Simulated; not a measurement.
# Gate voltage at the highest density: 1T-PtSSe bilayer, AA

A layer charged from two gates alike needs a voltage that grows with the carrier density; the slope is e over the total capacitance.

**Method.** Plane waves with PAW datasets (the program's set soft_2), PBE-D3(BJ); isolated slab, charged sheets 4.5 Å from the outer atoms behind model barriers, atoms held, Fermi-Dirac smearing of 0.02585 eV. The voltage is that of the gates (their mean) against the layer's Fermi level, from the uncharged case, which has a gap of 0.34 eV.

```
  run  added electrons (10¹³ per cm²)  gate voltage (V)
run 1                           −1.00             −0.47
run 2                           −2.00             −0.81
run 3                           −4.00             −1.47
run 4                           −7.00             −2.47
run 5                          −11.00                 ?
```

Q: Estimate the withheld value from the rows shown.

A least-squares line through the 4 rows shown has slope 0.3329 and intercept −0.1399; no row lies more than 0.01 V off it. The capacitance is 1.602/0.3329 = 4.81 µF/cm², against 3.94 µF/cm² for plates 4.5 Å apart in vacuum on both sides; it is the larger, as where the added charge has its centre outside the outer atoms (not examined here). The intercept is mostly the shift of the Fermi level from inside the gap to the band edge. At −11.00 it gives 0.3329 × (−11.00) + (−0.1399) = −3.80 V, beyond the rows fitted. Rounding and scatter of the rows alone allow about ±0.012 V there.

The run itself gives −3.81 V: a miss of −0.01 V, or 0.3 % of the value. The line holds within the rounding of the rows.

**Limits.** The gates are model sheets, not atoms, and low densities sample few k-points. Spin-orbit coupling is left out, which changes the bands of elements this heavy.

Measured cost of this study's runs, whether or not they are used above (PBE-D3(BJ), PtSeS, 6 atoms, cutoff 420 eV), all on 4 threads of Intel Xeon Gold 6455B (Sapphire Rapids), shared host:

| run | charge | k-mesh | wall time |
| --- | --- | --- | --- |
| cell relaxation | 0 | 12×12×1 | 70 s |
| SCF, bands and DOS | 0 | 48×48×1 | 2.9 min |
| SCF and bands | +0.011516 | 48×48×1 | 2.5 min |
| SCF and bands | +0.023032 | 48×48×1 | 2.1 min |
| SCF and bands | +0.046064 | 48×48×1 | 2.2 min |
| SCF and bands | +0.080614 | 48×48×1 | 2.1 min |
| SCF and bands | +0.126678 | 48×48×1 | 2.2 min |
| SCF, bands and DOS | -0.023032 | 48×48×1 | 2.4 min |
| SCF, bands and DOS | -0.069098 | 48×48×1 | 2.4 min |

[Logs are printed without paths, hosts, clocks, repeated set-up lines and the standing remarks that a program may print on its own settings, such as how far it seeks lower states.]
